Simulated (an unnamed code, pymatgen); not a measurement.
# Simulating diffraction from VHgPd₅

Aim: the powder lines of VHgPd5, from the structure by a short script. The structure is made up (other elements in a known structure type) and was relaxed with DFT (PBE) in that symmetry; it need not be stable.

Library: pymatgen 2026.9.24; kinematic powder neutron diffraction, constant wavelength, bound coherent scattering lengths of natural elements, Lorentz factor 1/(sin² θ cos θ), nuclear scattering alone.

## Run 1: neutrons of λ = 1.225 Å

Contents of run.py:

```python
from pymatgen.analysis.diffraction.neutron import NDCalculator
from pymatgen.core import Lattice, Structure

s = Structure.from_spacegroup(
    "P4/mmm", Lattice.tetragonal(4.02589, 7.18712),
    ["Hg", "Pd", "Pd", "V"],
    [[0.5, 0.5, 0],
     [0, 0.5, 0.29224],
     [0, 0, 0],
     [0, 0, 0.5]], tol=1e-3)
print(s.composition.formula, "|", len(s), "sites | density %.3f g/cm^3" % s.density)
calc = NDCalculator(wavelength=1.225, debye_waller_factors={"Hg": 0.4, "Pd": 0.49, "V": 0.4})
pat = calc.get_pattern(s, two_theta_range=(0, 55))
from math import pi
print("  2theta        Q        d        I  hkl")
for tt, d, i, hkls in zip(pat.x, pat.d_hkls, pat.y, pat.hkls):
    if i >= 0.1:
        print(f"{tt:8.3f} {2 * pi / d:8.4f} {d:8.4f} {i:8.2f}  " + " ".join("(" + " ".join(map(str, h["hkl"])) + ")x%d" % h["multiplicity"] for h in hkls))
```

```console
$ python run.py
```

```text
V1 Hg1 Pd5 | 7 sites | density 11.171 g/cm^3
  2theta        Q        d        I  hkl
   9.778   0.8742   7.1871    28.63  (0 0 1)x2
  17.502   1.5607   4.0259     5.65  (1 0 0)x4
  19.627   1.7485   3.5936     0.20  (0 0 2)x2
  20.086   1.7889   3.5124     6.87  (1 0 1)x8
  24.850   2.2072   2.8467     1.58  (1 1 0)x4
  26.414   2.3437   2.6809     5.03  (1 0 2)x8
  26.762   2.3740   2.6467    60.05  (1 1 1)x8
  29.626   2.6227   2.3957    24.92  (0 0 3)x2
  31.863   2.8158   2.2314   100.00  (1 1 2)x8
  34.616   3.0519   2.0588     2.38  (1 0 3)x8
  35.430   3.1214   2.0129    47.76  (2 0 0)x4
  36.841   3.2415   1.9384     8.33  (2 0 1)x8
  39.042   3.4278   1.8330     0.21  (1 1 3)x8
  39.778   3.4898   1.8004     2.28  (2 1 0)x8
  39.862   3.4969   1.7968     9.61  (0 0 4)x2
  40.824   3.5777   1.7562     0.18  (2 0 2)x8
  41.061   3.5977   1.7465     3.44  (2 1 1)x16
  43.838   3.8294   1.6408     1.90  (1 0 4)x8
  44.730   3.9033   1.6097     3.67  (2 1 2)x16
  46.835   4.0770   1.5411    41.07  (2 0 3)x8
  47.545   4.1352   1.5194     1.43  (1 1 4)x8
  50.372   4.3655   1.4393     2.36  (2 1 3)x16
  50.442   4.3711   1.4374     0.10  (0 0 5)x2
  50.975   4.4143   1.4234    23.80  (2 2 0)x4
  52.039   4.5000   1.3962     4.34  (2 2 1)x8
  53.803   4.6414   1.3537     1.05  (1 0 5)x8
  54.313   4.6821   1.3420     0.64  (3 0 0)x4
  54.379   4.6874   1.3404    21.38  (2 0 4)x8
```

It took 1.2 s on 4 threads of Arm Neoverse V2 (shared host), peak memory 0.17 GiB.

28 lines are printed; the strongest is 112 at 31.86° (d = 2.231 Å).

## Run 2: neutrons of λ = 1.225 Å

Changes to run.py:

```diff
@@ -6 +6 @@
-    ["Hg", "Pd", "Pd", "V"],
+    [{"Hg": 0.75, "Pd": 0.25}, {"Pd": 0.9375, "Hg": 0.0625}, "Pd", "V"],
```

```console
$ python run.py
```

```text
V1 Hg1 Pd5 | 7 sites | density 11.171 g/cm^3
  2theta        Q        d        I  hkl
   9.778   0.8742   7.1871    20.09  (0 0 1)x2
  17.502   1.5607   4.0259     3.34  (1 0 0)x4
  19.627   1.7485   3.5936     1.25  (0 0 2)x2
  20.086   1.7889   3.5124     3.76  (1 0 1)x8
  24.850   2.2072   2.8467     4.28  (1 1 0)x4
  26.414   2.3437   2.6809     2.97  (1 0 2)x8
  26.762   2.3740   2.6467    54.88  (1 1 1)x8
  29.626   2.6227   2.3957    24.54  (0 0 3)x2
  31.863   2.8158   2.2314   100.00  (1 1 2)x8
  34.616   3.0519   2.0588     1.30  (1 0 3)x8
  35.430   3.1214   2.0129    48.35  (2 0 0)x4
  36.841   3.2415   1.9384     5.83  (2 0 1)x8
  39.778   3.4898   1.8004     1.35  (2 1 0)x8
  39.862   3.4969   1.7968     9.16  (0 0 4)x2
  40.824   3.5777   1.7562     1.16  (2 0 2)x8
  41.061   3.5977   1.7465     1.88  (2 1 1)x16
  43.838   3.8294   1.6408     1.12  (1 0 4)x8
  44.730   3.9033   1.6097     2.16  (2 1 2)x16
  46.835   4.0770   1.5411    40.45  (2 0 3)x8
  47.545   4.1352   1.5194     0.56  (1 1 4)x8
  50.372   4.3655   1.4393     1.29  (2 1 3)x16
  50.442   4.3711   1.4374     0.36  (0 0 5)x2
  50.975   4.4143   1.4234    24.09  (2 2 0)x4
  52.039   4.5000   1.3962     3.04  (2 2 1)x8
  53.803   4.6414   1.3537     0.57  (1 0 5)x8
  54.313   4.6821   1.3420     0.38  (3 0 0)x4
  54.379   4.6874   1.3404    20.38  (2 0 4)x8
```

Time and hardware: 1.2 s on 4 threads of Arm Neoverse V2 (shared host), peak memory 0.17 GiB.

27 lines are printed; the strongest is 112 at 31.86° (d = 2.231 Å), with Hg on site 1 exchanged with Pd on site 2, x = 0.25.

**Reading.** The cell of run 1 is tetragonal, P4/mmm. In the true structure no condition holds for general hkl: the lattice is primitive. The space group sets no further condition on zones or rows. Absences alone leave P4, P-4, P4/m, P422, P4mm, P-42m, P-4m2 and P4/mmm; intensities must choose among them.

[Logs are printed without paths, hosts, clocks, repeated set-up lines and the standing remarks that a program may print on its own settings, such as how far it seeks lower states.]

[A formula made up here can match a known compound.]
